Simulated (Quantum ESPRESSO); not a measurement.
# 1T-CdI2, 1 layer: solver and mixing choices, part 2 of 3

Aim: which eigensolver and mixing brings 1T-CdI2, 1 layer to self-consistency fastest, and whether the result stays the same.

Quantum ESPRESSO 7.5; plane-wave DFT, PBE, GBRV ultrasoft pseudopotentials.

So far. Step 3 (Self-consistent run: david, plain mixing, beta 0.4 …): Counted from each run's own zero (the valence top), the vacuum level differs from the first run's by -1 meV. Step 4 (Ground state: david, plain mixing, beta 0.7, history 8): Counted from each run's own zero (the valence top), the vacuum level differs from the first run's by -1 meV.

### Step 5. Self-consistent run: david, TF mixing, beta 0.4, history 8

c3.in reads:

```
&control
  prefix = 'c3'
  outdir = './out'
  pseudo_dir = './pseudo'
  calculation = 'scf'
  tprnfor = .true.
/
&system
  ibrav = 0
  nat = 3
  ntyp = 2
  ecutwfc = 40
  ecutrho = 200
  occupations = 'smearing'
  smearing = 'fd'
  degauss = 0.004
  assume_isolated = 'esm'
  esm_bc = 'bc1'
/
&electrons
  conv_thr = 1e-07
  mixing_beta = 0.4
  electron_maxstep = 80
  mixing_mode = 'TF'
  diagonalization = 'david'
  mixing_ndim = 8
/
ATOMIC_SPECIES
  I   126.9045  i_pbe_v1.uspp.F.UPF
  Cd  112.4140  cd_pbe_v1.uspp.F.UPF
CELL_PARAMETERS angstrom
  4.33000000000000 0.00000000000000 0.00000000000000
  -2.16500000000000 3.74988999838662 0.00000000000000
  0.00000000000000 0.00000000000000 19.42293265830206
ATOMIC_POSITIONS crystal
  I   0.666666666667 0.333333333333 -0.062372987152
  Cd  0.000000000000 0.000000000000 0.000000000000
  I   0.333333333333 0.666666666667 0.062372987152
K_POINTS automatic
  6 6 1 0 0 0
```

Command:

```
$ OMP_NUM_THREADS=1 mpirun -n 4 pw.x -nk 2 -in c3.in > c3.out
```

What it wrote:

```text
[banner, memory and clock lines left out]
Program PWSCF v.7.5 starts
[...]
Message from routine setup:
[...]
number of electrons       =        26.00
     number of Kohn-Sham states=           17
     kinetic-energy cutoff     =      40.0000  Ry
     charge density cutoff     =     200.0000  Ry
[...]
number of k points=     7  Fermi-Dirac smearing, width (Ry)=  0.0040
[...]
Dense  grid:   101817 G-vectors     FFT dimensions: (  40,  40, 180)
[...]
negative rho (up, down):  2.147E-02 0.000E+00
     Starting wfcs are   17 randomized atomic wfcs
[...]
negative rho (up, down):  2.115E-02 0.000E+00
[...]
estimated scf accuracy    <       0.03155705 Ry
[...]
negative rho (up, down):  2.178E-02 0.000E+00
[...]
estimated scf accuracy    <       0.01438518 Ry
[...]
negative rho (up, down):  2.243E-02 0.000E+00
[...]
estimated scf accuracy    <       0.00176187 Ry
[...]
negative rho (up, down):  2.349E-02 0.000E+00
[...]
estimated scf accuracy    <       0.00045791 Ry
[...]
negative rho (up, down):  2.400E-02 0.000E+00
[...]
estimated scf accuracy    <       0.00022653 Ry
[...]
negative rho (up, down):  2.470E-02 0.000E+00
[...]
estimated scf accuracy    <       0.00006729 Ry
[...]
negative rho (up, down):  2.565E-02 0.000E+00
[...]
estimated scf accuracy    <       0.00007172 Ry
[...]
negative rho (up, down):  2.576E-02 0.000E+00
[...]
estimated scf accuracy    <       0.00003277 Ry
[...]
negative rho (up, down):  2.587E-02 0.000E+00
[...]
estimated scf accuracy    <       0.00002334 Ry
[...]
negative rho (up, down):  2.517E-02 0.000E+00
[...]
estimated scf accuracy    <       0.00001467 Ry
[...]
negative rho (up, down):  2.450E-02 0.000E+00
[...]
estimated scf accuracy    <       0.00001078 Ry
[...]
negative rho (up, down):  2.437E-02 0.000E+00
[...]
estimated scf accuracy    <       0.00001864 Ry
[...]
negative rho (up, down):  2.417E-02 0.000E+00
[...]
estimated scf accuracy    <       0.00000923 Ry
[...]
negative rho (up, down):  2.363E-02 0.000E+00
[...]
estimated scf accuracy    <       0.00000796 Ry
[...]
negative rho (up, down):  2.334E-02 0.000E+00
[...]
estimated scf accuracy    <       0.00000346 Ry
[...]
negative rho (up, down):  2.264E-02 0.000E+00
[...]
estimated scf accuracy    <       0.00000262 Ry
[...]
negative rho (up, down):  2.219E-02 0.000E+00
[...]
estimated scf accuracy    <       0.00000266 Ry
[...]
negative rho (up, down):  2.195E-02 0.000E+00
[...]
estimated scf accuracy    <       0.00000102 Ry
[...]
negative rho (up, down):  2.172E-02 0.000E+00
[...]
estimated scf accuracy    <       0.00000038 Ry
[...]
negative rho (up, down):  2.155E-02 0.000E+00
[...]
estimated scf accuracy    <       0.00000011 Ry
[...]
negative rho (up, down):  2.153E-02 0.000E+00
[...]
the Fermi energy is    -4.7009 ev
!    total energy              =    -246.04220949 Ry
     estimated scf accuracy    <       0.00000005 Ry
     smearing contrib. (-TS)   =      -0.00000000 Ry
     internal energy E=F+TS    =    -246.04220949 Ry
[...]
one-electron contribution =     308.69402070 Ry
     hartree contribution      =    -147.76402834 Ry
     xc contribution           =    -136.53946447 Ry
     ewald contribution        =    -270.43273738 Ry
     convergence has been achieved in  21 iterations
     negative rho (up, down):  2.153E-02 0.000E+00
[...]
Total force =     0.182493     Total SCF correction =     0.000302
[...]
```

Run time: 22 s. Hardware: 4 MPI ranks of Arm Neoverse V2, shared host; peak memory 0.54 GiB.

Read from the output:

| Quantity | Value |
| --- | --- |
| Fermi energy | -4.701 eV |
| valence top, on the run's zero | -6.167 eV |
| conduction bottom, on the run's zero | -3.405 eV |
| gap by band count | 2.762 eV |
| vacuum line at the lower end of the cell, over the valence top | 6.167 eV |
| vacuum line at the upper end of the cell, over the valence top | 6.167 eV |

The program's own clock; routines nest. Time by routine:

| routine | wall time (s) | calls |
| --- | --- | --- |
| PWSCF | 21.83 | 1 |
| electrons | 20.97 | 1 |
| c_bands | 13.69 | 22 |
| cegterg | 12.17 | 88 |
| h_psi | 9.67 | 679 |
| fftw | 8.78 | 11656 |
| vloc_psi | 8.41 | 679 |
| sum_band | 4.02 | 22 |
| newd | 2.13 | 22 |
| v_of_rho | 1.03 | 22 |
| calbec | 0.8 | 783 |
| h_psi:calbec | 0.62 | 679 |
| add_vuspsi | 0.61 | 679 |
| s_psi | 0.58 | 679 |

Counted from each run's own zero (the valence top), the vacuum level differs from the first run's by -2 meV.

### Step 6. SCF with pw.x: david, local-TF mixing, beta 0.7, history 8

c4.in, as its differences from the input of step 5:

```diff
@@ -1,3 +1,3 @@
 &control
-  prefix = 'c3'
+  prefix = 'c4'
   outdir = './out'
@@ -21,5 +21,5 @@
   conv_thr = 1e-07
-  mixing_beta = 0.4
+  mixing_beta = 0.7
   electron_maxstep = 80
-  mixing_mode = 'TF'
+  mixing_mode = 'local-TF'
   diagonalization = 'david'
```

Command:

```
$ OMP_NUM_THREADS=1 mpirun -n 4 pw.x -nk 2 -in c4.in > c4.out
```

What it wrote:

```text
[banner, memory and clock lines left out]
Program PWSCF v.7.5 starts
[...]
Message from routine setup:
[...]
number of electrons       =        26.00
     number of Kohn-Sham states=           17
     kinetic-energy cutoff     =      40.0000  Ry
     charge density cutoff     =     200.0000  Ry
[...]
number of k points=     7  Fermi-Dirac smearing, width (Ry)=  0.0040
[...]
Dense  grid:   101817 G-vectors     FFT dimensions: (  40,  40, 180)
[...]
negative rho (up, down):  2.147E-02 0.000E+00
     Starting wfcs are   17 randomized atomic wfcs
[...]
negative rho (up, down):  2.145E-02 0.000E+00
[...]
estimated scf accuracy    <       0.03155705 Ry
[...]
negative rho (up, down):  2.414E-02 0.000E+00
[...]
estimated scf accuracy    <       0.01259331 Ry
[...]
negative rho (up, down):  2.457E-02 0.000E+00
[...]
estimated scf accuracy    <       0.00110048 Ry
[...]
negative rho (up, down):  2.447E-02 0.000E+00
[...]
estimated scf accuracy    <       0.00030305 Ry
[...]
negative rho (up, down):  2.421E-02 0.000E+00
[...]
estimated scf accuracy    <       0.00007609 Ry
[...]
negative rho (up, down):  2.349E-02 0.000E+00
[...]
estimated scf accuracy    <       0.00003596 Ry
[...]
negative rho (up, down):  2.221E-02 0.000E+00
[...]
estimated scf accuracy    <       0.00000983 Ry
[...]
negative rho (up, down):  2.173E-02 0.000E+00
[...]
estimated scf accuracy    <       0.00000317 Ry
[...]
negative rho (up, down):  2.159E-02 0.000E+00
[...]
estimated scf accuracy    <       0.00000015 Ry
[...]
negative rho (up, down):  2.153E-02 0.000E+00
[...]
the Fermi energy is    -4.7016 ev
!    total energy              =    -246.04220945 Ry
     estimated scf accuracy    <       0.00000009 Ry
     smearing contrib. (-TS)   =      -0.00000000 Ry
     internal energy E=F+TS    =    -246.04220945 Ry
[...]
one-electron contribution =     308.68801082 Ry
     hartree contribution      =    -147.75775157 Ry
     xc contribution           =    -136.53973132 Ry
     ewald contribution        =    -270.43273738 Ry
     convergence has been achieved in  10 iterations
     negative rho (up, down):  2.153E-02 0.000E+00
[...]
Total force =     0.182489     Total SCF correction =     0.000669
[...]
```

Run time: 16 s. Hardware: 4 MPI ranks; peak memory 0.42 GiB.

Numbers from this step:

* Fermi energy: -4.702 eV
* conduction bottom, on the run's zero: -3.406 eV
* gap by band count: 2.761 eV

The program's own clock; routines nest. Time by routine:

| routine | wall time (s) | calls |
| --- | --- | --- |
| PWSCF | 15.24 | 1 |
| electrons | 14.41 | 1 |
| c_bands | 9.24 | 11 |
| cegterg | 8.17 | 44 |
| h_psi | 6.45 | 459 |
| fftw | 5.72 | 8060 |
| vloc_psi | 5.64 | 459 |
| sum_band | 1.88 | 11 |
| mix_rho | 1.88 | 11 |
| ffts | 1.11 | 1129 |
| newd | 1 | 11 |
| calbec | 0.5 | 519 |
| v_of_rho | 0.49 | 11 |
| init_run | 0.47 | 1 |

Counted from each run's own zero (the valence top), the vacuum level differs from the first run's by -1 meV.

### Step 7. Self-consistent run: david, local-TF mixing, beta 0.2, history 8

c5.in, as its differences from the input of step 6:

```diff
@@ -1,3 +1,3 @@
 &control
-  prefix = 'c4'
+  prefix = 'c5'
   outdir = './out'
@@ -21,3 +21,3 @@
   conv_thr = 1e-07
-  mixing_beta = 0.7
+  mixing_beta = 0.2
   electron_maxstep = 80
```

Command:

```
$ OMP_NUM_THREADS=1 mpirun -n 4 pw.x -nk 2 -in c5.in > c5.out
```

What it wrote:

```text
[banner, memory and clock lines left out]
Program PWSCF v.7.5 starts
[...]
Message from routine setup:
[...]
number of electrons       =        26.00
     number of Kohn-Sham states=           17
     kinetic-energy cutoff     =      40.0000  Ry
     charge density cutoff     =     200.0000  Ry
[...]
number of k points=     7  Fermi-Dirac smearing, width (Ry)=  0.0040
[...]
Dense  grid:   101817 G-vectors     FFT dimensions: (  40,  40, 180)
[...]
negative rho (up, down):  2.147E-02 0.000E+00
     Starting wfcs are   17 randomized atomic wfcs
[...]
negative rho (up, down):  2.139E-02 0.000E+00
[...]
estimated scf accuracy    <       0.03155705 Ry
[...]
negative rho (up, down):  2.270E-02 0.000E+00
[...]
estimated scf accuracy    <       0.02557781 Ry
[...]
negative rho (up, down):  2.290E-02 0.000E+00
[...]
estimated scf accuracy    <       0.00152943 Ry
[...]
negative rho (up, down):  2.314E-02 0.000E+00
[...]
estimated scf accuracy    <       0.00082581 Ry
[...]
negative rho (up, down):  2.497E-02 0.000E+00
[...]
estimated scf accuracy    <       0.00051952 Ry
[...]
negative rho (up, down):  2.499E-02 0.000E+00
[...]
estimated scf accuracy    <       0.00007926 Ry
[...]
negative rho (up, down):  2.456E-02 0.000E+00
[...]
estimated scf accuracy    <       0.00005870 Ry
[...]
negative rho (up, down):  2.384E-02 0.000E+00
[...]
estimated scf accuracy    <       0.00003073 Ry
[...]
negative rho (up, down):  2.313E-02 0.000E+00
[...]
estimated scf accuracy    <       0.00003071 Ry
[...]
negative rho (up, down):  2.238E-02 0.000E+00
[...]
estimated scf accuracy    <       0.00000877 Ry
[...]
negative rho (up, down):  2.246E-02 0.000E+00
[...]
estimated scf accuracy    <       0.00001685 Ry
[...]
negative rho (up, down):  2.247E-02 0.000E+00
[...]
estimated scf accuracy    <       0.00001077 Ry
[...]
negative rho (up, down):  2.186E-02 0.000E+00
[...]
estimated scf accuracy    <       0.00000572 Ry
[...]
negative rho (up, down):  2.163E-02 0.000E+00
[...]
estimated scf accuracy    <       0.00000306 Ry
[...]
negative rho (up, down):  2.164E-02 0.000E+00
[...]
estimated scf accuracy    <       0.00000025 Ry
[...]
negative rho (up, down):  2.163E-02 0.000E+00
[...]
estimated scf accuracy    <       0.00000044 Ry
[...]
negative rho (up, down):  2.153E-02 0.000E+00
[...]
estimated scf accuracy    <       0.00000052 Ry
[...]
negative rho (up, down):  2.153E-02 0.000E+00
[...]
estimated scf accuracy    <       0.00000027 Ry
[...]
negative rho (up, down):  2.154E-02 0.000E+00
[...]
estimated scf accuracy    <       0.00000028 Ry
[...]
negative rho (up, down):  2.152E-02 0.000E+00
[...]
estimated scf accuracy    <       0.00000020 Ry
[...]
negative rho (up, down):  2.153E-02 0.000E+00
[...]
estimated scf accuracy    <       0.00000011 Ry
[...]
negative rho (up, down):  2.153E-02 0.000E+00
[...]
the Fermi energy is    -4.7029 ev
!    total energy              =    -246.04220948 Ry
     estimated scf accuracy    <       0.00000004 Ry
     smearing contrib. (-TS)   =      -0.00000000 Ry
     internal energy E=F+TS    =    -246.04220948 Ry
[...]
one-electron contribution =     308.68929008 Ry
     hartree contribution      =    -147.75904697 Ry
     xc contribution           =    -136.53971521 Ry
     ewald contribution        =    -270.43273738 Ry
     convergence has been achieved in  22 iterations
     negative rho (up, down):  2.153E-02 0.000E+00
[...]
Total force =     0.182314     Total SCF correction =     0.000140
[...]
```

Run time: 29 s. Hardware: 4 MPI ranks; peak memory 0.67 GiB.

Numbers from this step:

| Item | Value |
| --- | --- |
| Fermi energy | -4.703 eV |
| valence top, on the run's zero | -6.168 eV |
| conduction bottom, on the run's zero | -3.407 eV |
| vacuum line at the lower end of the cell, over the valence top | 6.168 eV |
| vacuum line at the upper end of the cell, over the valence top | 6.168 eV |

The program's own clock; routines nest. Time by routine:

| routine | wall time (s) | calls |
| --- | --- | --- |
| PWSCF | 28.05 | 1 |
| electrons | 27.15 | 1 |
| c_bands | 14.53 | 23 |
| cegterg | 12.76 | 92 |
| h_psi | 10.2 | 632 |
| fftw | 9.39 | 12406 |
| vloc_psi | 8.94 | 632 |
| mix_rho | 5 | 23 |
| sum_band | 4.3 | 23 |
| ffts | 2.82 | 2629 |
| newd | 2.32 | 23 |
| v_of_rho | 1.05 | 23 |
| calbec | 0.82 | 740 |
| h_psi:calbec | 0.63 | 632 |

Counted from each run's own zero (the valence top), the vacuum level differs from the first run's by -1 meV.

### Step 8. Self-consistent run: david, local-TF mixing, beta 0.4, history 4

c6.in, as its differences from the input of step 7:

```diff
@@ -1,3 +1,3 @@
 &control
-  prefix = 'c5'
+  prefix = 'c6'
   outdir = './out'
@@ -21,3 +21,3 @@
   conv_thr = 1e-07
-  mixing_beta = 0.2
+  mixing_beta = 0.4
   electron_maxstep = 80
@@ -25,3 +25,3 @@
   diagonalization = 'david'
-  mixing_ndim = 8
+  mixing_ndim = 4
 /
```

Command:

```
$ OMP_NUM_THREADS=1 mpirun -n 4 pw.x -nk 2 -in c6.in > c6.out
```

What it wrote:

```text
[banner, memory and clock lines left out]
Program PWSCF v.7.5 starts
[...]
Message from routine setup:
[...]
number of electrons       =        26.00
     number of Kohn-Sham states=           17
     kinetic-energy cutoff     =      40.0000  Ry
     charge density cutoff     =     200.0000  Ry
[...]
number of k points=     7  Fermi-Dirac smearing, width (Ry)=  0.0040
[...]
Dense  grid:   101817 G-vectors     FFT dimensions: (  40,  40, 180)
[...]
negative rho (up, down):  2.147E-02 0.000E+00
     Starting wfcs are   17 randomized atomic wfcs
[...]
negative rho (up, down):  2.137E-02 0.000E+00
[...]
estimated scf accuracy    <       0.03155705 Ry
[...]
negative rho (up, down):  2.327E-02 0.000E+00
[...]
estimated scf accuracy    <       0.01987207 Ry
[...]
negative rho (up, down):  2.375E-02 0.000E+00
[...]
estimated scf accuracy    <       0.00124744 Ry
[...]
negative rho (up, down):  2.413E-02 0.000E+00
[...]
estimated scf accuracy    <       0.00039782 Ry
[...]
negative rho (up, down):  2.466E-02 0.000E+00
[...]
estimated scf accuracy    <       0.00019072 Ry
[...]
negative rho (up, down):  2.437E-02 0.000E+00
[...]
estimated scf accuracy    <       0.00003421 Ry
[...]
negative rho (up, down):  2.399E-02 0.000E+00
[...]
estimated scf accuracy    <       0.00003426 Ry
[...]
negative rho (up, down):  2.264E-02 0.000E+00
[...]
estimated scf accuracy    <       0.00002000 Ry
[...]
negative rho (up, down):  2.227E-02 0.000E+00
[...]
estimated scf accuracy    <       0.00000571 Ry
[...]
negative rho (up, down):  2.208E-02 0.000E+00
[...]
estimated scf accuracy    <       0.00000160 Ry
[...]
negative rho (up, down):  2.187E-02 0.000E+00
[...]
estimated scf accuracy    <       0.00000086 Ry
[...]
negative rho (up, down):  2.163E-02 0.000E+00
[...]
estimated scf accuracy    <       0.00000035 Ry
[...]
negative rho (up, down):  2.160E-02 0.000E+00
[...]
estimated scf accuracy    <       0.00000011 Ry
[...]
negative rho (up, down):  2.153E-02 0.000E+00
[...]
the Fermi energy is    -4.7004 ev
!    total energy              =    -246.04220948 Ry
     estimated scf accuracy    <       0.00000006 Ry
     smearing contrib. (-TS)   =      -0.00000000 Ry
     internal energy E=F+TS    =    -246.04220948 Ry
[...]
one-electron contribution =     308.69043303 Ry
     hartree contribution      =    -147.76022892 Ry
     xc contribution           =    -136.53967622 Ry
     ewald contribution        =    -270.43273738 Ry
     convergence has been achieved in  14 iterations
     negative rho (up, down):  2.153E-02 0.000E+00
[...]
Total force =     0.182511     Total SCF correction =     0.000237
[...]
```

Run time: 21 s. Hardware: 4 MPI ranks; peak memory 0.56 GiB.

Numbers from this step:

- Fermi energy: -4.700 eV
- valence top, on the run's zero: -6.166 eV
- conduction bottom, on the run's zero: -3.405 eV
- vacuum line at the lower end of the cell, over the valence top: 6.166 eV
- vacuum line at the upper end of the cell, over the valence top: 6.166 eV

The program's own clock; routines nest. Time by routine:

| routine | wall time (s) | calls |
| --- | --- | --- |
| PWSCF | 20.7 | 1 |
| electrons | 19.82 | 1 |
| c_bands | 11.75 | 15 |
| cegterg | 10.41 | 60 |
| h_psi | 8.2 | 537 |
| fftw | 7.27 | 9232 |
| vloc_psi | 7.14 | 537 |
| mix_rho | 3.13 | 15 |
| sum_band | 2.77 | 15 |
| ffts | 1.76 | 1629 |
| newd | 1.52 | 15 |
| v_of_rho | 0.72 | 15 |
| calbec | 0.66 | 613 |
| h_psi:calbec | 0.53 | 537 |

Counted from each run's own zero (the valence top), the vacuum level differs from the first run's by -3 meV.

### Step 9. SCF with pw.x: cg, local-TF mixing, beta 0.4, history 8

c7.in, as its differences from the input of step 8:

```diff
@@ -1,3 +1,3 @@
 &control
-  prefix = 'c6'
+  prefix = 'c7'
   outdir = './out'
@@ -24,4 +24,4 @@
   mixing_mode = 'local-TF'
-  diagonalization = 'david'
-  mixing_ndim = 4
+  diagonalization = 'cg'
+  mixing_ndim = 8
 /
```

Command:

```
$ OMP_NUM_THREADS=1 mpirun -n 4 pw.x -nk 2 -in c7.in > c7.out
```

What it wrote:

```text
[banner, memory and clock lines left out]
Program PWSCF v.7.5 starts
[...]
Message from routine setup:
[...]
number of electrons       =        26.00
     number of Kohn-Sham states=           17
     kinetic-energy cutoff     =      40.0000  Ry
     charge density cutoff     =     200.0000  Ry
[...]
number of k points=     7  Fermi-Dirac smearing, width (Ry)=  0.0040
[...]
Dense  grid:   101817 G-vectors     FFT dimensions: (  40,  40, 180)
[...]
negative rho (up, down):  2.147E-02 0.000E+00
     Starting wfcs are   17 randomized atomic wfcs
[...]
negative rho (up, down):  2.120E-02 0.000E+00
[...]
estimated scf accuracy    <       0.03401668 Ry
[...]
negative rho (up, down):  2.199E-02 0.000E+00
[...]
estimated scf accuracy    <       0.01829137 Ry
[...]
negative rho (up, down):  2.213E-02 0.000E+00
[...]
estimated scf accuracy    <       0.00107399 Ry
[...]
negative rho (up, down):  2.492E-02 0.000E+00
[...]
estimated scf accuracy    <       0.00072412 Ry
[...]
negative rho (up, down):  2.510E-02 0.000E+00
[...]
estimated scf accuracy    <       0.00018550 Ry
[...]
negative rho (up, down):  2.434E-02 0.000E+00
[...]
estimated scf accuracy    <       0.00006136 Ry
[...]
negative rho (up, down):  2.375E-02 0.000E+00
[...]
estimated scf accuracy    <       0.00001782 Ry
[...]
negative rho (up, down):  2.260E-02 0.000E+00
[...]
estimated scf accuracy    <       0.00002180 Ry
[...]
negative rho (up, down):  2.201E-02 0.000E+00
[...]
estimated scf accuracy    <       0.00000158 Ry
[...]
negative rho (up, down):  2.157E-02 0.000E+00
[...]
estimated scf accuracy    <       0.00000062 Ry
[...]
negative rho (up, down):  2.154E-02 0.000E+00
[...]
estimated scf accuracy    <       0.00000017 Ry
[...]
negative rho (up, down):  2.153E-02 0.000E+00
[...]
the Fermi energy is    -4.7019 ev
!    total energy              =    -246.04220951 Ry
     estimated scf accuracy    <       0.00000002 Ry
     smearing contrib. (-TS)   =      -0.00000000 Ry
     internal energy E=F+TS    =    -246.04220951 Ry
[...]
one-electron contribution =     308.69211902 Ry
     hartree contribution      =    -147.76201478 Ry
     xc contribution           =    -136.53957637 Ry
     ewald contribution        =    -270.43273738 Ry
     convergence has been achieved in  12 iterations
     negative rho (up, down):  2.153E-02 0.000E+00
[...]
Total force =     0.182503     Total SCF correction =     0.000043
[...]
```

The job ended after 18 s (4 MPI ranks; peak memory 0.67 GiB; 71 s of CPU time).

Read from the output:

```
Fermi energy                                                   : -4.702 eV
valence top, on the run's zero                                 : -6.167 eV
conduction bottom, on the run's zero                           : -3.406 eV
vacuum line at the lower end of the cell, over the valence top : 6.167 eV
vacuum line at the upper end of the cell, over the valence top : 6.167 eV
```

The program's own clock; routines nest. Time by routine:

| routine | wall time (s) | calls |
| --- | --- | --- |
| PWSCF | 17.27 | 1 |
| electrons | 16.41 | 1 |
| c_bands | 9.9 | 13 |
| ccgdiagg | 7.9 | 52 |
| h_psi | 7.07 | 2443 |
| hs_1psi | 6.24 | 2395 |
| fftw | 5.61 | 7306 |
| vloc_psi | 5.42 | 2443 |
| mix_rho | 2.47 | 13 |
| sum_band | 2.31 | 13 |
| wfcrot | 1.69 | 48 |
| ffts | 1.44 | 1379 |
| calbec | 1.4 | 4906 |
| s_psi | 1.33 | 4838 |

Counted from each run's own zero (the valence top), the vacuum level differs from the first run's by -2 meV.

(Continued in part 3 of 3.)

[Logs are printed without paths, hosts, clocks, repeated set-up lines and the standing remarks that a program may print on its own settings, such as how far it seeks lower states.]

[Hosts, paths, dates, database ids (printed as entryN), source tags and the programs' standing remarks are cut or masked in the printed files.]

[Maps of the electrostatic potential energy from the unnamed code leave out the sawtooth potential of an applied field or a dipole correction, so their vacuum need not be flat; planar profiles and work functions include it.]
